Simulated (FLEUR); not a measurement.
# Collinear magnetic orders of NbRu with FLEUR, part 2 of 3

Wanted: the moments of NbRu and the energy of each order that was tried.

FLEUR MaX-R8.1; LDA (VWN); all-electron FLAPW, Dirac cores, scalar-relativistic bands.

So far. Step 2 (Start 1: ferro ++): After 55 cycles the seed has died away: no moment is left. Step 3 (Start 2: antiferro q=(0,0,1/2) +-+-): It ends in the same state without moments as the first start; the 2.0e-6 meV a seeded atom between them is numerical noise.

**4. Order 3, typed as antiferro q=(0,1/2,1/2) +-+-**

Another pattern of signs weighs the neighbour shells otherwise.

The cell is doubled to 4 atoms to hold this order. The mesh is halved along the doubled vector, so that both cells sample the same points. The k list default-1 (kpts.xml, not shown) is a Γ-centred 8×4×8 mesh.

File inp.xml:

```
<?xml version="1.0" encoding="UTF-8" standalone="no"?>
<fleurInput fleurInputVersion="0.39">
   <comment>
      NbRu
   </comment>
   <calculationSetup>
      <cutoffs Kmax="3.6" Gmax="10.8" GmaxXC="10.8" numbands="0"/>
      <scfLoop itmax="90" minDistance="0.00002" maxIterBroyd="15" imix="Anderson" alpha="0.05" precondParam="0.0" spinf="2.0" sdNocoIR="T"/>
      <coreElectrons ctail="T" frcor="F" kcrel="0" coretail_lmax="0"/>
      <xcFunctional name="vwn" relativisticCorrections="F"/>
      <magnetism jspins="2"/>
      <soc l_soc="F" theta="0.0" phi="0.0" spav="F"/>
      <expertModes spex="0" secvar="F"/>
      <geometryOptimization l_f="F" forcealpha="1.0" forcemix="BFGS" epsdisp="0.00001" epsforce="0.00001"/>
      <ldaU l_linMix="F" mixParam="0.05" spinf="1.0"/>
   </calculationSetup>
   <cell>
      <bzIntegration valenceElectrons="54.0" mode="hist" fermiSmearingEnergy="0.00110248">
         <kPointListSelection listName="default-1"/>
         <xi:include xmlns:xi="http://www.w3.org/2001/XInclude" href="kpts.xml"> </xi:include>
      </bzIntegration>
      <xi:include xmlns:xi="http://www.w3.org/2001/XInclude" href="sym.xml"> </xi:include>
      <bulkLattice scale="1.0">
         <bravaisMatrix>
            <row-1>    6.0168879807264002     0.0000000000000000     0.0000000000000000</row-1>
            <row-2>    0.0000000000000000    12.0337759614528004     0.0000000000000000</row-2>
            <row-3>    0.0000000000000000     6.0168879807264002     6.0168879807264002</row-3>
         </bravaisMatrix>
      </bulkLattice>
   </cell>
   <atomSpecies>
      <species name="Niobium (N1.000" element="Nb" atomicNumber="41">
         <mtSphere radius="2.54" gridPoints="839" logIncrement="0.015"/>
         <atomicCutoffs lmax="10" lnonsphr="8"/>
         <electronConfig flipSpins="F">
            <coreConfig>(1s1/2) (2s1/2) (2p1/2) (2p3/2) (3s1/2) (3p1/2) (3p3/2) (3d3/2) (3d5/2)</coreConfig>
            <valenceConfig>(4s1/2) (4p1/2) (4p3/2) (5s1/2) (4d3/2) (4d5/2)</valenceConfig>
            <stateOccupation state="(5s1/2)" spinUp="0.5" spinDown="0.5"/>
            <stateOccupation state="(4d3/2)" spinUp="0.8" spinDown="0.8"/>
            <stateOccupation state="(4d5/2)" spinUp="1.7" spinDown="0.7"/>
         </electronConfig>
         <energyParameters s="5" p="5" d="4" f="4"/>
         <lo type="SCLO" l="0" n="4" eDeriv="0"/>
         <lo type="SCLO" l="1" n="4" eDeriv="0"/>
      </species>
      <species name="Niobium (N-1.000" element="Nb" atomicNumber="41">
         <mtSphere radius="2.54" gridPoints="839" logIncrement="0.015"/>
         <atomicCutoffs lmax="10" lnonsphr="8"/>
         <electronConfig flipSpins="F">
            <coreConfig>(1s1/2) (2s1/2) (2p1/2) (2p3/2) (3s1/2) (3p1/2) (3p3/2) (3d3/2) (3d5/2)</coreConfig>
            <valenceConfig>(4s1/2) (4p1/2) (4p3/2) (5s1/2) (4d3/2) (4d5/2)</valenceConfig>
            <stateOccupation state="(5s1/2)" spinUp="0.5" spinDown="0.5"/>
            <stateOccupation state="(4d3/2)" spinUp="0.8" spinDown="0.8"/>
            <stateOccupation state="(4d5/2)" spinUp="0.7" spinDown="1.7"/>
         </electronConfig>
         <energyParameters s="5" p="5" d="4" f="4"/>
         <lo type="SCLO" l="0" n="4" eDeriv="0"/>
         <lo type="SCLO" l="1" n="4" eDeriv="0"/>
      </species>
      <species name="Ruthenium 1.501" element="Ru" atomicNumber="44">
         <mtSphere radius="2.54" gridPoints="839" logIncrement="0.015"/>
         <atomicCutoffs lmax="10" lnonsphr="8"/>
         <electronConfig flipSpins="F">
            <coreConfig>(1s1/2) (2s1/2) (2p1/2) (2p3/2) (3s1/2) (3p1/2) (3p3/2) (4s1/2) (3d3/2) (3d5/2)</coreConfig>
            <valenceConfig>(4p1/2) (4p3/2) (5s1/2) (4d3/2) (4d5/2)</valenceConfig>
            <stateOccupation state="(5s1/2)" spinUp="0.5" spinDown="0.5"/>
            <stateOccupation state="(4d3/2)" spinUp="1.4" spinDown="1.4"/>
            <stateOccupation state="(4d5/2)" spinUp="2.8505" spinDown="1.3495"/>
         </electronConfig>
         <energyParameters s="5" p="5" d="4" f="4"/>
         <lo type="SCLO" l="1" n="4" eDeriv="0"/>
      </species>
      <species name="Ruthenium -1.501" element="Ru" atomicNumber="44">
         <mtSphere radius="2.54" gridPoints="839" logIncrement="0.015"/>
         <atomicCutoffs lmax="10" lnonsphr="8"/>
         <electronConfig flipSpins="F">
            <coreConfig>(1s1/2) (2s1/2) (2p1/2) (2p3/2) (3s1/2) (3p1/2) (3p3/2) (4s1/2) (3d3/2) (3d5/2)</coreConfig>
            <valenceConfig>(4p1/2) (4p3/2) (5s1/2) (4d3/2) (4d5/2)</valenceConfig>
            <stateOccupation state="(5s1/2)" spinUp="0.5" spinDown="0.5"/>
            <stateOccupation state="(4d3/2)" spinUp="1.4" spinDown="1.4"/>
            <stateOccupation state="(4d5/2)" spinUp="1.3495" spinDown="2.8505"/>
         </electronConfig>
         <energyParameters s="5" p="5" d="4" f="4"/>
         <lo type="SCLO" l="1" n="4" eDeriv="0"/>
      </species>
   </atomSpecies>
   <atomGroups>
      <atomGroup species="Niobium (N1.000">
         <relPos label="                   1">.0000000000 .0000000000 .0000000000</relPos>
         <force calculate="T" relaxXYZ="TTT"/>
      </atomGroup>
      <atomGroup species="Niobium (N-1.000">
         <relPos label="                   2">.0000000000 1.000/2.000 .0000000000</relPos>
         <force calculate="T" relaxXYZ="TTT"/>
      </atomGroup>
      <atomGroup species="Ruthenium 1.501">
         <relPos label="                   3">1.000/2.000 .0000000000 1.000/2.000</relPos>
         <force calculate="T" relaxXYZ="TTT"/>
      </atomGroup>
      <atomGroup species="Ruthenium -1.501">
         <relPos label="                   4">1.000/2.000 1.000/2.000 1.000/2.000</relPos>
         <force calculate="T" relaxXYZ="TTT"/>
      </atomGroup>
   </atomGroups>
   <output dos="F" band="F" slice="F">
      <bandDOS minEnergy="-.5*Htr" maxEnergy="0.5*Htr" sigma="0.015" storeEVData="T"/>
      <plotting iplot="0" polar="F">
         <plot TwoD="T" vec1="  1.0  0.0  0.0" vec2="  0.0  1.0  0.0" vec3="  0.0  0.0  1.0" zero="  0.0  0.0  0.0" file="plot"/>
      </plotting>
      <moessbauerParams electricFieldGradient="F" isomerShift="F" coreHyperfine="F" valenceHyperfine="F"/>
   </output>
</fleurInput>
```

File crystal.txt:

```
NbRu
&input film=F cartesian=F /
3.18400000000  0.00000000000  0.00000000000
0.00000000000  6.36800000000  0.00000000000
0.00000000000  3.18400000000  3.18400000000
1.8897261246
1.0 1.0 1.0

4
41 0.00000000000  0.00000000000  0.00000000000 : 1.000
41 0.00000000000  0.50000000000  0.00000000000 : -1.000
44 0.50000000000  0.00000000000  0.50000000000 : 1.501
44 0.50000000000  0.50000000000  0.50000000000 : -1.501

&kpt div1=8 div2=4 div3=8 gamma=T /
```

Run with:

```bash
OMP_NUM_THREADS=1 inpgen -f crystal.txt > inpgen.log  # inp.xml is then edited as shown
OMP_NUM_THREADS=1 mpirun -n 4 fleur_MPI > fleur.log
```

The program printed:

```text
[banner, memory and clock lines left out]
Welcome to FLEUR        (www.flapw.de)
      MaX-Release 8.1          (www.max-centre.eu)

 ========== k-point set info ==========
 Selected k-point list: default-1
 k-point list type: mesh
 0 x 0 x 0
 Number of k points: 92

 [... set-up left out ...]
 Iteration:     1   Distance:      15.54333995 me/bohr^3
 Iteration:     2   Distance:      14.29097881 me/bohr^3
 Iteration:     3   Distance:       7.26606975 me/bohr^3
 Iteration:     4   Distance:       6.20791338 me/bohr^3
 Iteration:     5   Distance:       7.28352485 me/bohr^3
[...]
<sumOfEigenvalues value="    -9907.7804323992">
               <coreElectrons value="-9890.2850825870"/>
               <valenceElectrons value="-17.4953498123"/>
            </sumOfEigenvalues>
         [... left out ...]
            <freeEnergy value="-16687.8490365065"/>
            <extrapolationTo0K value="-16687.8485387688"/>
         </totalEnergy>
         <densityConvergence units="me/bohr^3">
            <chargeDensity spin="1" distance="0.0000095655"/>
            <chargeDensity spin="2" distance="0.0000082680"/>
            <overallChargeDensity distance="0.0000093022"/>
            <spinDensity distance="0.0000152704"/>
         </densityConvergence>
      </iteration>
```

Run time: 97 s. Hardware: 4 MPI ranks of Intel Xeon 6975P-C (Granite Rapids), shared host; peak memory 0.47 GiB; 6.5 min of CPU time.

The spin moment in the muffin-tin sphere vanishes on all atoms.

This step gave:

```
free energy                                                       : -454099.5057 eV
program's band gap on this mesh (in a metal only a level spacing) : 5.00e-9 eV
final state                                                       : non-magnetic
```

It ends in the same state without moments as the first start; the 2.1e-6 meV a seeded atom between them is numerical noise.

**5. Start 4: antiferro q=(1/2,1/2,1/2) +-+-**

Reversing part of the moments tests the sign of the couplings between them.

The cell is doubled to 4 atoms to hold this order. The mesh is halved along the doubled vector, so that both cells sample the same points. The k list default-1 (kpts.xml, not shown) is a Γ-centred 4×8×8 mesh.

inp.xml: that of step 4 with these lines changed.

```diff
@@ -24,5 +24,5 @@
          <bravaisMatrix>
-            <row-1>    6.0168879807264002     0.0000000000000000     0.0000000000000000</row-1>
-            <row-2>    0.0000000000000000    12.0337759614528004     0.0000000000000000</row-2>
-            <row-3>    0.0000000000000000     6.0168879807264002     6.0168879807264002</row-3>
+            <row-1>   12.0337759614528004     0.0000000000000000     0.0000000000000000</row-1>
+            <row-2>    6.0168879807264002     6.0168879807264002     0.0000000000000000</row-2>
+            <row-3>    6.0168879807264002     0.0000000000000000     6.0168879807264002</row-3>
          </bravaisMatrix>
@@ -92,3 +92,3 @@
       <atomGroup species="Niobium (N-1.000">
-         <relPos label="                   2">.0000000000 1.000/2.000 .0000000000</relPos>
+         <relPos label="                   2">1.000/2.000 .0000000000 .0000000000</relPos>
          <force calculate="T" relaxXYZ="TTT"/>
@@ -96,3 +96,3 @@
       <atomGroup species="Ruthenium 1.501">
-         <relPos label="                   3">1.000/2.000 .0000000000 1.000/2.000</relPos>
+         <relPos label="                   3">-1.000/4.000 1.000/2.000 1.000/2.000</relPos>
          <force calculate="T" relaxXYZ="TTT"/>
@@ -100,3 +100,3 @@
       <atomGroup species="Ruthenium -1.501">
-         <relPos label="                   4">1.000/2.000 1.000/2.000 1.000/2.000</relPos>
+         <relPos label="                   4">1.000/4.000 1.000/2.000 1.000/2.000</relPos>
          <force calculate="T" relaxXYZ="TTT"/>
```

File crystal.txt:

```
NbRu
&input film=F cartesian=F /
6.36800000000  0.00000000000  0.00000000000
3.18400000000  3.18400000000  0.00000000000
3.18400000000  0.00000000000  3.18400000000
1.8897261246
1.0 1.0 1.0

4
41 0.00000000000  0.00000000000  0.00000000000 : 1.000
41 0.50000000000  0.00000000000  0.00000000000 : -1.000
44 0.75000000000  0.50000000000  0.50000000000 : 1.501
44 0.25000000000  0.50000000000  0.50000000000 : -1.501

&kpt div1=4 div2=8 div3=8 gamma=T /
```

The program printed:

```text
[banner, memory and clock lines left out]
Welcome to FLEUR        (www.flapw.de)
      MaX-Release 8.1          (www.max-centre.eu)

 ========== k-point set info ==========
 Selected k-point list: default-1
 k-point list type: mesh
 0 x 0 x 0
 Number of k points: 40

 [... set-up left out ...]
 Iteration:     1   Distance:      15.52757594 me/bohr^3
 Iteration:     2   Distance:      14.28220413 me/bohr^3
 Iteration:     3   Distance:       7.25640739 me/bohr^3
 Iteration:     4   Distance:       6.41661104 me/bohr^3
 Iteration:     5   Distance:       8.59960279 me/bohr^3
[...]
<sumOfEigenvalues value="    -9907.7804343416">
               <coreElectrons value="-9890.2850842361"/>
               <valenceElectrons value="-17.4953501055"/>
            </sumOfEigenvalues>
         [... left out ...]
            <freeEnergy value="-16687.8490365069"/>
            <extrapolationTo0K value="-16687.8485387692"/>
         </totalEnergy>
         <densityConvergence units="me/bohr^3">
            <chargeDensity spin="1" distance="0.0000027715"/>
            <chargeDensity spin="2" distance="0.0000028276"/>
            <overallChargeDensity distance="0.0000040827"/>
            <spinDensity distance="0.0000038322"/>
         </densityConvergence>
      </iteration>
```

Run time: 56 s. Hardware: 4 MPI ranks; peak memory 0.39 GiB; 3.7 min of CPU time.

This step gave:

```
free energy                                                       : -454099.5057 eV
program's band gap on this mesh (in a metal only a level spacing) : 2.42e-8 eV
final state                                                       : non-magnetic
```

It ends in the same state without moments as the first start; the 4.8e-6 meV a seeded atom between them is numerical noise.

**6. Start 5: no spin polarisation**

A spinless run gives the zero against which the gain from the moments is read.

The k list default-1 (kpts.xml, not shown) is a Γ-centred 8×8×8 mesh.

File inp.xml:

```
<?xml version="1.0" encoding="UTF-8" standalone="no"?>
<fleurInput fleurInputVersion="0.39">
   <comment>
      NbRu
   </comment>
   <calculationSetup>
      <cutoffs Kmax="3.6" Gmax="10.8" GmaxXC="10.8" numbands="0"/>
      <scfLoop itmax="90" minDistance="0.00002" maxIterBroyd="15" imix="Anderson" alpha="0.05" precondParam="0.0" spinf="2.0" sdNocoIR="T"/>
      <coreElectrons ctail="T" frcor="F" kcrel="0" coretail_lmax="0"/>
      <xcFunctional name="vwn" relativisticCorrections="F"/>
      <magnetism jspins="1"/>
      <soc l_soc="F" theta="0.0" phi="0.0" spav="F"/>
      <expertModes spex="0" secvar="F"/>
      <geometryOptimization l_f="F" forcealpha="1.0" forcemix="BFGS" epsdisp="0.00001" epsforce="0.00001"/>
      <ldaU l_linMix="F" mixParam="0.05" spinf="1.0"/>
   </calculationSetup>
   <cell>
      <bzIntegration valenceElectrons="27.0" mode="hist" fermiSmearingEnergy="0.00110248">
         <kPointListSelection listName="default-1"/>
         <xi:include xmlns:xi="http://www.w3.org/2001/XInclude" href="kpts.xml"> </xi:include>
      </bzIntegration>
      <xi:include xmlns:xi="http://www.w3.org/2001/XInclude" href="sym.xml"> </xi:include>
      <bulkLattice scale="1.0">
         <bravaisMatrix>
            <row-1>    6.0168879807264002     0.0000000000000000     0.0000000000000000</row-1>
            <row-2>    0.0000000000000000     6.0168879807264002     0.0000000000000000</row-2>
            <row-3>    0.0000000000000000     0.0000000000000000     6.0168879807264002</row-3>
         </bravaisMatrix>
      </bulkLattice>
   </cell>
   <atomSpecies>
      <species name="Niobium (Nb)" element="Nb" atomicNumber="41">
         <mtSphere radius="2.54" gridPoints="839" logIncrement="0.015"/>
         <atomicCutoffs lmax="10" lnonsphr="8"/>
         <electronConfig flipSpins="F">
            <coreConfig>(1s1/2) (2s1/2) (2p1/2) (2p3/2) (3s1/2) (3p1/2) (3p3/2) (3d3/2) (3d5/2)</coreConfig>
            <valenceConfig>(4s1/2) (4p1/2) (4p3/2) (5s1/2) (4d3/2) (4d5/2)</valenceConfig>
            <stateOccupation state="(5s1/2)" spinUp="0.500000" spinDown="0.500000"/>
            <stateOccupation state="(4d3/2)" spinUp="0.800000" spinDown="0.800000"/>
            <stateOccupation state="(4d5/2)" spinUp="1.200000" spinDown="1.200000"/>
         </electronConfig>
         <energyParameters s="5" p="5" d="4" f="4"/>
         <lo type="SCLO" l="0" n="4" eDeriv="0"/>
         <lo type="SCLO" l="1" n="4" eDeriv="0"/>
      </species>
      <species name="Ruthenium (Ru)" element="Ru" atomicNumber="44">
         <mtSphere radius="2.54" gridPoints="839" logIncrement="0.015"/>
         <atomicCutoffs lmax="10" lnonsphr="8"/>
         <electronConfig flipSpins="F">
            <coreConfig>(1s1/2) (2s1/2) (2p1/2) (2p3/2) (3s1/2) (3p1/2) (3p3/2) (4s1/2) (3d3/2) (3d5/2)</coreConfig>
            <valenceConfig>(4p1/2) (4p3/2) (5s1/2) (4d3/2) (4d5/2)</valenceConfig>
            <stateOccupation state="(5s1/2)" spinUp="0.500000" spinDown="0.500000"/>
            <stateOccupation state="(4d3/2)" spinUp="1.400000" spinDown="1.400000"/>
            <stateOccupation state="(4d5/2)" spinUp="2.100000" spinDown="2.100000"/>
         </electronConfig>
         <energyParameters s="5" p="5" d="4" f="4"/>
         <lo type="SCLO" l="1" n="4" eDeriv="0"/>
      </species>
   </atomSpecies>
   <atomGroups>
      <atomGroup species="Niobium (Nb)">
         <relPos label="                   1">.0000000000 .0000000000 .0000000000</relPos>
         <force calculate="T" relaxXYZ="TTT"/>
      </atomGroup>
      <atomGroup species="Ruthenium (Ru)">
         <relPos label="                   2">1.000/2.000 1.000/2.000 1.000/2.000</relPos>
         <force calculate="T" relaxXYZ="TTT"/>
      </atomGroup>
   </atomGroups>
   <output dos="F" band="F" slice="F">
      <bandDOS minEnergy="-.5*Htr" maxEnergy="0.5*Htr" sigma="0.015" storeEVData="T"/>
      <plotting iplot="0" polar="F">
         <plot TwoD="T" vec1="  1.0  0.0  0.0" vec2="  0.0  1.0  0.0" vec3="  0.0  0.0  1.0" zero="  0.0  0.0  0.0" file="plot"/>
      </plotting>
      <moessbauerParams electricFieldGradient="F" isomerShift="F" coreHyperfine="F" valenceHyperfine="F"/>
   </output>
</fleurInput>
```

File crystal.txt:

```
NbRu
&input film=F cartesian=F /
3.18400000000  0.00000000000  0.00000000000
0.00000000000  3.18400000000  0.00000000000
0.00000000000  0.00000000000  3.18400000000
1.8897261246
1.0 1.0 1.0

2
41 0.00000000000  0.00000000000  0.00000000000
44 0.50000000000  0.50000000000  0.50000000000

&kpt div1=8 div2=8 div3=8 gamma=T /
```

The program printed:

```text
[banner, memory and clock lines left out]
Welcome to FLEUR        (www.flapw.de)
      MaX-Release 8.1          (www.max-centre.eu)

 ========== k-point set info ==========
 Selected k-point list: default-1
 k-point list type: mesh
 0 x 0 x 0
 Number of k points: 36

 [... set-up left out ...]
 Iteration:     1   Distance:      15.50635142 me/bohr^3
 Iteration:     2   Distance:      14.32396417 me/bohr^3
 Iteration:     3   Distance:       8.49598122 me/bohr^3
 Iteration:     4   Distance:       4.92370255 me/bohr^3
 Iteration:     5   Distance:       4.45645988 me/bohr^3
[...]
<FermiEnergy value="0.4924198246" units="Htr"/>
         [... left out ...]
         <totalEnergy value="    -8343.9240205156" units="Htr">
            <sumOfEigenvalues value="    -4953.8902156501">
               <coreElectrons value="-4945.1425406519"/>
               <valenceElectrons value="-8.7476749982"/>
            </sumOfEigenvalues>
         [... left out ...]
            <freeEnergy value="-8343.9245182534"/>
            <extrapolationTo0K value="-8343.9242693845"/>
         </totalEnergy>
         <densityConvergence units="me/bohr^3">
            <chargeDensity spin="1" distance="0.0000132714"/>
         </densityConvergence>
      </iteration>
```

It took 4.4 s on 4 MPI ranks; peak memory 0.19 GiB.

Read from the output:

| Property | Result |
| --- | --- |
| free energy | -227049.7529 eV |
| program's band gap on this mesh (in a metal only a level spacing) | 0.01438 eV |
| final state | non-magnetic (no spin polarisation) |

It ends in the same state without moments as the first start; the 4.1e-6 meV a seeded atom between them is numerical noise.

(Continued in part 3 of 3.)

[Logs and program files are shortened in this print: banners, set-up blocks, solver, clock and traceback lines can be left out without a mark of their own.]

[Logs are printed without paths, hosts, clocks, repeated set-up lines and the standing remarks that a program may print on its own settings, such as how far it seeks lower states.]

[Hosts, paths, dates, database ids (printed as entryN), source tags and the programs' standing remarks are cut or masked in the printed files.]

[Where a cell is said to come from a database of computed structures, the database is the Materials Project.]
